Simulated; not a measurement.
# Screened interactions in RbCuF3 (Pm-3m)

Wanted: the parameters of a Hubbard-Kanamori model for RbCuF3 (Pm-3m).

Program: an electronic-structure code. Level of theory: non-magnetic LDA, then constrained RPA, plane waves, PAW. Results are calculated unless marked as measured.

## (1) The structure

Symmetry: Pm-3m, No. 221, cubic system. Conventional cell: a = 4.070 Å, b = 4.070 Å, c = 4.070 Å, α = 90.00°, β = 90.00°, γ = 90.00°. Nearest to Rb lie 12 F at 2.88 Å. Cu has 6 F at 2.03 Å nearest. F has 2 Cu at 2.03 Å and 4 Rb at 2.88 Å nearest. Farther neighbours and most contacts between anions are not listed.

The cell and positions are those that the Materials Project relaxed with its own functionals (PBE, PBE+U or r2SCAN), kept fixed. The default PAW set here is soft_2. Its files were made with PBE.

## (2) LDA bands and orbital weights

This step: DFT, LDA, plane waves, PAW.

input.yaml reads:

```yaml
crystal:
  lattice:
    - [-4.06999474, 0.0, 0.0]
    - [0.0, -4.06999474, 0.0]
    - [0.0, 0.0, 4.06999474]
  atoms:
    - { symbol: Rb, position: [0.5, 0.5, 0.5] }
    - { symbol: Cu, position: [0.0, 0.0, 0.0] }
    - { symbol: F, position: [0.5, 0.0, 0.0] }
    - { symbol: F, position: [0.0, 0.0, 0.5] }
    - { symbol: F, position: [0.0, 0.5, 0.0] }
kpoints:
  mp_grid: { grid: [8, 8, 8] }
  band_path:
    path:
      - [[0.0, 0.0, 0.0], [0.0, 0.5, 0.0], [0.5, 0.5, 0.0], [0.0, 0.0, 0.0], [0.5, 0.5, 0.5], [0.0, 0.5, 0.0]]
      - [[0.5, 0.5, 0.5], [0.5, 0.5, 0.0]]
    npoints: 10
hamiltonian:
  xc: lda
scf:
  occupations: { method: gaussian, width: 0.08 }
  n_extra_bands: 19
  max_iter: 150
output:
  eigenvalues: true
  forces: true
  stress: true
  fatbands: true
  write_density: true
  write_potential: true
  elf: true
  volumetric_format: npy
```

Launch:

```console
$ dft run input.yaml --threads 4 --pin off --max-ram 9216MiB --backend cpu --events-out ev --progress --plain --runs-dir out
```

Numbers of over 12 decimals in the logs are rounded to 6 here.

The program printed:

```text
scf.n_extra_bands = 19 over 25 filled bands (N_el = 49.0): the run solves 44 bands
Engine: dft, aarch64-unknown-linux-gnu
Pseudopotentials: kind: paw
Pseudopotential: Rb, paw, valence charge 9, recommended cutoff 420 eV (normal), Rb.paw
Pseudopotential: Cu, paw, valence charge 19, recommended cutoff 420 eV (normal), Cu.paw
Pseudopotential: F, paw, valence charge 7, recommended cutoff 420 eV (normal), F.paw
Functional definition: SPW92
  exchange = slater_x
  correlation = pw_c
Crystal: 5 atoms, lattice volume = 67.419 Å³
Basis set: ecut = 420 eV, 1357 PW (Γ)
Bands: 44, of which v1, the nominal top of the filled ones, is band 25 counted from 1 (24 counted from 0)
Symmetry: 48 space group operations
Space group: Pm-3m (ITA 221), of the structure as read, at distance tolerance 4.1e-5 Å
k-points: 35 of 512
Non-local potential: Rb, projectors of the file, l = 0: 3, l = 1: 2, l = 2: 2
Non-local potential: Cu, projectors of the file, l = 0: 3, l = 1: 2, l = 2: 3, l = 3: 1
Non-local potential: F, projectors of the file, l = 0: 2, l = 1: 2, l = 2: 1
PAW form: soft (Blöchl's): semilocal exchange-correlation on the pseudo side does not see the compensation charge
PAW frozen core: Rb, regenerated for the run's functional, and the local potential with it (the file was generated under x = pbe(κ = 0.804, μ = 0.219515), c = pbe(β = 0.066725))
PAW frozen core: Cu, regenerated for the run's functional, and the local potential with it (the file was generated under x = pbe(κ = 0.804, μ = 0.219515), c = pbe(β = 0.066725))
PAW frozen core: F, regenerated for the run's functional, and the local potential with it (the file was generated under x = pbe(κ = 0.804, μ = 0.219515), c = pbe(β = 0.066725))
PAW one-centre angular grid: Rb, 110 points (default); XC on 64 Gauss nodes
PAW one-centre angular grid: Cu, 590 points (default); XC on 64 Gauss nodes
PAW one-centre angular grid: F, 110 points (default); XC on 64 Gauss nodes
Initial density: superposition of atomic densities (neutral atoms: chi_scale 0, normalization atom), corrected by the library's trained network
Initial wavefunctions: pseudopotential atomic-orbital guess
Functional: x = slater, c = lda
SCF iter   1: F=—  HF=-12109.927992 eV  |F-HF|=—  |Δ(HF+E_count)|=         —  Δρ=2.16e-2  dr2=2.10e-1  ethr=1.77e-3  ⟨swp⟩=6.0  Hψ=7182  notcnv=0  defer=275
preconditioner: auto → LDOS  [metal: Δε(μ)=0.081 eV  Ē_g=21.874 eV  σ=0.080 eV  W_gap=0.50  n_scr=18 (ndim 8)  ℏωp=29.0 eV  f_vac=0.045  D(μ)=2.27/eV (n_scr^D=18)  β→1.0]
SCF iter   2: F=—  HF=-12110.016383 eV  |F-HF|=—  |Δ(HF+E_count)|=   8.84e-2  Δρ=3.36e-2  dr2=3.98e-1  ethr=4.28e-4  ⟨swp⟩=2.0  Hψ=2916  notcnv=0  defer=443  recentre
SCF iter   3: F=—  HF=-12109.865733 eV  |F-HF|=—  |Δ(HF+E_count)|=   1.51e-1  Δρ=3.55e-3  dr2=7.09e-3  ethr=4.28e-4  ⟨swp⟩=2.0  Hψ=2607  notcnv=0  defer=439
SCF iter   4: F=—  HF=-12109.864433 eV  |F-HF|=—  |Δ(HF+E_count)|=   1.30e-3  Δρ=2.29e-3  dr2=2.43e-3  ethr=1.45e-5  ⟨swp⟩=2.2  Hψ=1887  notcnv=0  defer=432
SCF iter   5: F=—  HF=-12109.864063 eV  |F-HF|=—  |Δ(HF+E_count)|=   3.70e-4  Δρ=1.42e-3  dr2=9.22e-4  ethr=4.97e-6  ⟨swp⟩=1.0  Hψ=1095  notcnv=0  defer=432
SCF iter   6: F=—  HF=-12109.863882 eV  |F-HF|=—  |Δ(HF+E_count)|=   1.82e-4  Δρ=2.35e-4  dr2=2.77e-5  ethr=1.88e-6  ⟨swp⟩=2.0  Hψ=1250  notcnv=0  defer=432
SCF iter   7: F=—  HF=-12109.863876 eV  |F-HF|=—  |Δ(HF+E_count)|=   5.86e-6  Δρ=3.53e-5  dr2=2.62e-7  ethr=5.66e-8  ⟨swp⟩=2.0  Hψ=1772  notcnv=0  defer=432
SCF iter   8: F=-12109.863876 eV  HF=-12109.863876 eV  |F-HF|=8.66e-9  |Δ(HF+E_count)|=   8.26e-8  Δρ=5.80e-6  dr2=1.07e-8  ethr=2.04e-10  ⟨swp⟩=15.7  Hψ=11878  notcnv=0
SCF 1 converged in 8 iterations: F = -12109.863876 eV  dr2 = 1.07e-8
  greatest PAW one-centre occupation: 1.000 electrons in one spin orbital (limit 2), on the Cu atom at site 1 (counted from 0), in its partial waves of l = 0
NSCF: frozen V_eff on 62 k-points
SCF converged after 8 iterations
Free energy (F): -12109.863876 eV
Harris-Foulkes:  -12109.863876 eV  (|F-HF|=8.66e-9)
Internal energy: -12109.856494 eV  (E = F + TS)
E sigma→0 (E₀):  -12109.860185 eV
Entropy (-TS):   -0.007382 eV (-1.476 meV/atom)
Fermi energy:    6.031252 eV
--- Per-component energies (eV) ---
  E_band       = -649.975416
  E_kinetic    = 1103.589973
  E_local      = -7924.982939  (includes V_loc(G=0)·N_el)
  E_nonlocal   = 802.342564
  E_hartree    = 3307.212544
  E_xc         = -450.481490
  E_vxc        = -552.642312  (∫ρ·V_xc dr)
  E_paw        = -4679.230085  (= ΣΔE_a)
  E_vpaw       = -692.704611  (= ΣTr[D̂ρ^β])
  E_aug_tail   = 0.006654  (compensation charges beyond the density's cutoff)
  E_ewald      = -4269.374389
  E_core_change = 1.060674  (= ΣΔE_core)
  E_smearing   = -0.007382  (= −TS)
  E_closure    = 0.000000  (closes the sum)
  Σ components = -12109.863876   (vs F -12109.863876, Δ=0.00e0)
--- Forces (eV/Å), atoms counted from 1 ---
  atom   1  Rb    -0.00000000    -0.00000000    -0.00000000
  atom   2  Cu     0.00000000     0.00000000     0.00000000
  atom   3  F     -0.00000000     0.00000000    -0.00000000
  atom   4  F     -0.00000000    -0.00000000    -0.00000000
  atom   5  F     -0.00000000    -0.00000000    -0.00000000
  max |Σ_I F_I| component: 3.89e-29 eV/Å
--- Stress (GPa, compression-positive) ---
       -5.785021       0.000000       0.000000
        0.000000      -5.785021      -0.000000
        0.000000       0.000000      -5.785021
  P = ⅓ Tr σ = -5.7850 GPa (-57.850 kbar)
--- Band table (eV; the first three rows and the last of 35) ---
  k-point 0: bands = [... 21 lower, 4.2391, 4.2391, 4.5236, 4.5236, 9.5904, 13.4250, 13.4250, 15.3895, ... 15 higher]
  k-point 1: bands = [... 21 lower, 4.3671, 4.3671, 4.5239, 4.7609, 9.8980, 13.5750, 13.6444, 15.4851, ... 15 higher]
  k-point 2: bands = [... 21 lower, 4.5245, 4.6065, 4.6065, 5.1405, 10.7122, 13.9540, 14.0434, 15.8698, ... 15 higher]
  k-point 34: bands = [... 21 lower, 5.1033, 5.1033, 6.6359, 6.6359, 13.4511, 13.4511, 13.4511, 15.7828, ... 15 higher]
```

It took 4.1 s on 4 threads of Arm Neoverse V1, shared host; peak memory 0.42 GiB.

The column dr2 measures how far the density is from self-consistency, as an energy; F and HF (Harris–Foulkes) agree once it is small.

Numbers from this step:

* pressure: -5.785 GPa

Electronic bands along the path, in eV, zero at the Fermi level:

```csv
point,band 22,band 23,band 24,band 25,band 26
Γ,-1.79,-1.79,-1.51,-1.51,3.56
halfway,-1.51,-1.42,-1.42,-0.89,4.68
X,-1.51,-1.16,-1.16,-0.54,6.47
halfway,-1.21,-1.17,-1.11,0.05,6.86
M,-1.18,-1.14,-1.01,0.60,7.35
halfway,-1.42,-1.31,-1.23,-0.39,5.50
Γ,-1.79,-1.79,-1.51,-1.51,3.56
halfway,-1.25,-1.25,-0.40,-0.40,6.06
R,-0.93,-0.93,0.60,0.60,7.42
halfway,-1.10,-1.07,-0.42,0.17,7.09
X,-1.51,-1.16,-1.16,-0.54,6.47
jump to R,-0.93,-0.93,0.60,0.60,7.42
halfway,-1.06,-0.97,-0.18,0.60,7.38
M,-1.18,-1.14,-1.01,0.60,7.35
```

Of the projections kept (Cu 3d, F 2p), the largest for each band there; the rest of the weight can lie on other orbitals:

```csv
point,band 22,band 23,band 24,band 25,band 26
Γ,Cu 3d 1.00,Cu 3d 1.00,Cu 3d 0.96,Cu 3d 0.96,-
X,Cu 3d 0.96,Cu 3d 0.76,Cu 3d 0.76,Cu 3d 0.75,F 2p 0.15
M,Cu 3d 0.78,Cu 3d 0.88,Cu 3d 0.80,Cu 3d 0.61,F 2p 0.17
Γ,Cu 3d 1.00,Cu 3d 1.00,Cu 3d 0.96,Cu 3d 0.96,-
R,Cu 3d 0.75,Cu 3d 0.75,Cu 3d 0.61,Cu 3d 0.61,-
X,Cu 3d 0.96,Cu 3d 0.76,Cu 3d 0.76,Cu 3d 0.75,F 2p 0.15
```

Electrostatic potential energy in the ac plane at fractional y = 0.000, with atoms of Cu and F within 0.2 Å of it. With pseudopotentials it is smooth inside the atoms' cores, unlike the true potential.

Values in eV, 14 rows by 14 columns, each cell a mean:
```
-46 -44 -24  -2   5 -14 -34 -38 -29  -7   6  -6 -35 -45
-40 -32 -11   4   8   3 -17 -21 -10   6   7   1 -20 -35
-10  -5   4   8  10  11  10   9  11  11  10   8   1  -6
  5   6   8  10  11  12  12  12  12  12  11  10   7   6
-13  -3   9  11  12  12  12  12  12  12  12  11   6  -7
-35 -26   2  11  12  12  11  11  11  12  12  11 -10 -29
-40 -35  -8  10  12  12  11  11  11  12  12   9 -21 -38
-39 -32  -4  11  12  12  11  11  11  12  12  10 -17 -34
-20 -10   8  11  12  12  12  12  12  12  12  11   3 -14
  3   6   9  11  12  12  12  12  12  12  11  10   8   5
 -5  -1   6   9  11  11  11  10  11  11  10   8   4  -2
-29 -21  -4   6   9   8  -4  -8   2   9   8   4 -11 -24
-46 -43 -21  -1   6 -10 -32 -35 -26  -3   6  -5 -32 -44
-46 -46 -29  -5   3 -20 -39 -40 -35 -13   5 -10 -40 -46
```
Columns run along a (4.1 Å; values clipped at the 3rd and 97th percentile), rows up along c (4.1 Å). Atoms in or near the plane, at fractional coordinates: Cu at (0.00, 0.00), F at (0.50, 0.00), F at (0.00, 0.50).

Valence density in the ac plane at fractional y = 0.000, with atoms of Cu and F within 0.2 Å of it. It is the smooth field of the valence electrons, not physical close to the nuclei.

Values in e/Å³, 14 rows by 14 columns, each cell a mean:
```
34 16  2  1  1  2  7  9  5  2  0  1  6 22
 8  4  1  0  0  1  3  3  2  1  0  0  2  6
 1  1  0  0  0  0  1  1  0  0  0  0  0  1
 1  0  0  0  0  0  0  0  0  0  0  0  0  0
 2  1  0  0  0  0  0  0  0  0  0  0  1  2
 6  4  1  0  0  0  0  0  0  0  0  0  2  5
12  8  2  0  0  0  0  0  0  0  0  1  3  9
 9  6  1  0  0  0  0  0  0  0  0  1  3  7
 3  2  1  0  0  0  0  0  0  0  0  0  1  2
 1  1  0  0  0  0  0  0  0  0  0  0  0  1
 1  0  0  0  0  0  0  0  0  0  0  0  0  1
 3  2  1  0  0  1  1  2  1  0  0  0  1  2
25 12  2  0  1  2  6  8  4  1  0  1  4 16
56 25  3  1  1  3  9 12  6  2  1  1  8 34
```
Columns run along a (4.1 Å), rows up along c (4.1 Å). Atoms in or near the plane, at fractional coordinates: Cu at (0.00, 0.00), F at (0.50, 0.00), F at (0.00, 0.50).

## (3) Constrained RPA: Cu d, bands v5 to v1, 4×4×4 mesh, medium accuracy

Constrained RPA screens the interaction with every transition except those inside the target bands, which a later many-body model would treat itself.

This step: constrained RPA on LDA, plane waves, PAW.

input.yaml, the sections that differ from step 2:

```yaml
kpoints:
  mp_grid: { grid: [8, 8, 8] }
output:
  crpa:
    kmesh: [4, 4, 4]
    target_bands: [v5, v1]
    projections: [{ species: Cu, l: d, shell: 3 }]
  local_orbitals:
    kmesh: [8, 8, 8]
    orbitals: [{ species: Cu, l: d, shell: 3 }]
    window: { bands: [v5, v1] }
    seedname: lo
# crystal, hamiltonian, scf: as in step 2
```

The program printed:

```text
[...]
Crystal: 5 atoms, lattice volume = 67.419 Å³
Basis set: ecut = 420 eV, 1357 PW (Γ)
Bands: 44, of which v1, the nominal top of the filled ones, is band 25 counted from 1 (24 counted from 0)
Symmetry: 48 space group operations
[...]
k-points: 35 of 512
[...]
SCF iter   1: F=—  HF=-12109.927989 eV  |F-HF|=—  |Δ(HF+E_count)|=         —  Δρ=2.16e-2  dr2=2.10e-1  ethr=1.77e-3  ⟨swp⟩=6.0  Hψ=7182  notcnv=0  defer=275
[...]
SCF iter   8: F=-12109.863876 eV  HF=-12109.863876 eV  |F-HF|=8.83e-9  |Δ(HF+E_count)|=   8.26e-8  Δρ=5.84e-6  dr2=1.09e-8  ethr=2.04e-10  ⟨swp⟩=9.9  Hψ=7322  notcnv=0
SCF 1 converged in 8 iterations: F = -12109.863876 eV  dr2 = 1.09e-8
[...]
NSCF: frozen V_eff on 38 k-points
[...]
cRPA screening: q 1/64
cRPA screening: q 2/64
cRPA screening: q 8/64 (q-point 3)
cRPA screening: q 11/64 (q-point 6)
cRPA screening: q 23/64 (q-point 7)
cRPA screening: q 35/64 (q-point 11)
cRPA screening: q 38/64 (q-point 22)
cRPA screening: q 46/64 (q-point 23)
cRPA screening: q 58/64 (q-point 27)
cRPA screening: q 64/64 (q-point 43)
SCF converged after 8 iterations
Free energy (F): -12109.863876 eV
[...]
Internal energy: -12109.856494 eV  (E = F + TS)
E sigma→0 (E₀):  -12109.860185 eV
Entropy (-TS):   -0.007382 eV (-1.476 meV/atom)
Fermi energy:    6.031252 eV
[...]
--- Band table (eV; the first three rows and the last of 35) ---
  k-point 0: bands = [... 21 lower, 4.2391, 4.2391, 4.5236, 4.5236, 9.5904, 13.4250, 13.4250, 15.3895, ... 15 higher]
  k-point 1: bands = [... 21 lower, 4.3671, 4.3671, 4.5239, 4.7609, 9.8980, 13.5750, 13.6444, 15.4851, ... 15 higher]
  k-point 2: bands = [... 21 lower, 4.5245, 4.6065, 4.6065, 5.1405, 10.7122, 13.9540, 14.0434, 15.8698, ... 15 higher]
  k-point 34: bands = [... 21 lower, 5.1033, 5.1033, 6.6359, 6.6359, 13.4511, 13.4511, 13.4511, 15.7828, ... 15 higher]
--- cRPA (band scheme, projected local orbitals): target bands 21..25 (1-based), 5 Wannier function(s), 4×4×4 mesh, 50 bands' worth read of 55 solved, ecut_chi 136.0 eV, v(q+G=0) probe_charge, pair densities all_electron ---
  bands read: the sum over 50 bands ends inside a degenerate multiplet in 1 slot, whose members it reads at an even weight; the widest, k=42: bands 49 to 51 (counted from 1) at 2/3 each
  χ-basis size per q: N_G = 232..280
  window electrons = 9.0000, filled by tetrahedron_uncorrected; constrained ε̄⁻¹(q = 0, 0) head = 0.408837; min gauge Gram eig = 0.6069
  Kanamori averages over each shell's own Wannier functions (sites counted from 0, functions from 1):
    Site 1, 3D, 5 of 5 d orbitals (Wannier functions 1, 2, 3, 4, 5; wannier90's mr 1, 2, 3, 4, 5):
      screened: U = 7.8113 eV, U' = 6.5898 eV, J = 0.5959 eV
      screened d-shell averages: U_bar = F0 = 6.8341 eV, J_bar = 0.8402 eV
      screened, to within: U = 2.3e-2 eV, U' = 2.3e-2 eV, J = 9.1e-4 eV
      screened d-shell averages, to within: U_bar = 2.1e-2 eV, J_bar = 1.4e-3 eV
      bare: V = 22.0183 eV, V' = 20.5088 eV, J = 0.7194 eV
      bare d-shell averages: V_bar = F0 = 20.8107 eV, J_bar = 1.0213 eV
  Hermiticity witness max|P − P†| over intra, direct and exchange elements: 1.24e-14 eV (screened), 2.04e-22 eV (bare)
  Reality witness max|Im| over intra, direct and exchange elements: 7.54e-19 eV (screened), 2.39e-18 eV (bare)
```

Run time: 86 s. Hardware: 4 threads; peak memory 0.6 GiB.

This step gave:

```
U                                                 : 7.811 eV
U prime (inter-orbital)                           : 6.590 eV
J                                                 : 0.5959 eV
bare V                                            : 22.02 eV
bare J                                            : 0.7194 eV
stated bound on U                                 : 0.02214 eV
U over bare V                                     : 0.3548
electrons in the window                           : 9.000
head of the constrained inverse dielectric matrix : 0.4088
least eigenvalue of the projection's overlap      : 0.6069
target functions                                  : 5
bands in the sums                                 : 50
r.m.s. miss of the model bands                    : 5.98e-4 eV
width of the target bands                         : 2.397 eV
weight of the projected orbitals in the window    : 0.8019
```

On the Cu d shell, screening brings the on-site interaction from 22.0 eV down to U = 7.81 eV.

Kanamori averages over each shell's functions. Crpa shells, by row:

```csv
site,element,shell,orbitals,U (eV),U' (eV),J (eV),bare V (eV),bare V' (eV),bare J (eV),bound on U (eV)
2,Cu,3D,5,7.811,6.59,0.5959,22.02,20.51,0.7194,0.02214
```

Density-density elements U_iijj, eV. U matrix, by row:

```csv
orbital,Cu2 dz2,Cu2 dxz,Cu2 dyz,Cu2 dx2-y2,Cu2 dxy
Cu2 dz2,7.589,6.812,6.812,6.154,6.297
Cu2 dxz,6.812,7.959,6.634,6.469,6.634
Cu2 dyz,6.812,6.634,7.959,6.469,6.634
Cu2 dx2-y2,6.154,6.469,6.469,7.589,6.983
Cu2 dxy,6.297,6.634,6.634,6.983,7.959
```

Exchange elements U_ijji, eV. J matrix, by row:

```csv
orbital,Cu2 dz2,Cu2 dxz,Cu2 dyz,Cu2 dx2-y2,Cu2 dxy
Cu2 dz2,-,0.47,0.47,0.718,0.707
Cu2 dxz,0.47,-,0.649,0.628,0.649
Cu2 dyz,0.47,0.649,-,0.628,0.649
Cu2 dx2-y2,0.718,0.628,0.628,-,0.391
Cu2 dxy,0.707,0.649,0.649,0.391,-
```

Projected local orbitals of the target window. Electronic bands along the path, in eV, zero at the Fermi level; # counts the bands kept:

```csv
point,#2,#3,#4,#5
Γ,-1.79,-1.79,-1.51,-1.51
halfway,-1.51,-1.42,-1.42,-0.89
X,-1.51,-1.16,-1.16,-0.54
halfway,-1.21,-1.17,-1.11,0.05
M,-1.18,-1.14,-1.01,0.60
halfway,-1.42,-1.31,-1.23,-0.39
Γ,-1.79,-1.79,-1.51,-1.51
halfway,-1.25,-1.25,-0.40,-0.40
R,-0.93,-0.93,0.60,0.60
halfway,-1.10,-1.07,-0.42,0.17
X,-1.51,-1.16,-1.16,-0.54
jump to R,-0.93,-0.93,0.60,0.60
halfway,-1.06,-0.97,-0.18,0.60
M,-1.18,-1.14,-1.01,0.60
```

The same for Kohn-Sham, solved directly:

```csv
point,#2,#3,#4,#5
Γ,-1.79,-1.79,-1.51,-1.51
X,-1.51,-1.16,-1.16,-0.54
M,-1.18,-1.14,-1.01,0.60
Γ,-1.79,-1.79,-1.51,-1.51
R,-0.93,-0.93,0.60,0.60
X,-1.51,-1.16,-1.16,-0.54
R,-0.93,-0.93,0.60,0.60
M,-1.18,-1.14,-1.01,0.60
```

The first set of electronic bands as a text plot (rows in eV):

```
    0.6 |              **                    *****        *******
    0.5 |             *  *                        *
    0.4 |            *                      *    * *
    0.3 |           *                                      *
    0.2 |                 *                *      * *
    0.1 |                                                   *
    0.0 |                  **                        *
   -0.1 |          *                     **        *  *      *
   -0.2 |
   -0.3 |         *          *                         *
   -0.4 |                               *           *   *
   -0.5 |      ***                                       *
   -0.6 |     *               *
   -0.7 |    *                         *             *        *
   -0.8 |   *
   -0.9 |                      *     **     *******       ******
   -1.0 |           ******                 **     *** *     ** **
   -1.1 |  *   **************            **        *******    ***
   -1.2 |     *    * **  ****** *   *   *           *  *
   -1.3 | *  *    * *      *** *       **            *
   -1.4 |*  *    *           ** ** *   *                *
   -1.5 |********  *          **  *  **               *  *
   -1.6 |  *      *            **   *                  *
   -1.7 |*********              ****                    **
         Γ      X      M          Γ            R        X|R     M
```

Onsite levels, by row:

```csv
orbital,level less Fermi level (eV)
Cu2 dz2,-0.5007
Cu2 dxz,-1.263
Cu2 dyz,-1.263
Cu2 dx2-y2,-0.5007
Cu2 dxy,-1.263
```

Largest distinct elements between sites. Hoppings, by row:

```csv
from,to,cell,distance (Å),t (eV)
Cu2 dz2,Cu2 dz2,0 0 -1,4.07,-0.3456
Cu2 dx2-y2,Cu2 dx2-y2,-1 0 0,4.07,-0.2593
Cu2 dx2-y2,Cu2 dz2,0 -1 0,4.07,-0.1496
Cu2 dxz,Cu2 dxz,0 0 1,4.07,-0.0941
Cu2 dz2,Cu2 dz2,0 1 0,4.07,-0.0865
Cu2 dx2-y2,Cu2 dx2-y2,1 1 0,5.756,0.0368
Cu2 dz2,Cu2 dz2,0 0 2,8.14,-0.0319
Cu2 dxy,Cu2 dxy,-1 1 0,5.756,-0.0251
Cu2 dz2,Cu2 dz2,0 -1 -1,5.756,0.0244
Cu2 dx2-y2,Cu2 dx2-y2,2 0 0,8.14,-0.0239
Cu2 dx2-y2,Cu2 dz2,0 1 -1,5.756,0.0214
Cu2 dx2-y2,Cu2 dz2,0 2 0,8.14,-0.0139
```

(Continued in part 2 of 2.)

[Paths, hosts, dates, memory and timing lines, banners, echoed tables and standing remarks are left out of the program output.]

[Logs are printed without paths, hosts, clocks, repeated set-up lines and the standing remarks that a program may print on its own settings, such as how far it seeks lower states.]

[Runs of the session that timed out or met a known fault of the program may be left out.]

[Hosts, paths, dates, database ids (printed as entryN), source tags and the programs' standing remarks are cut or masked in the printed files.]
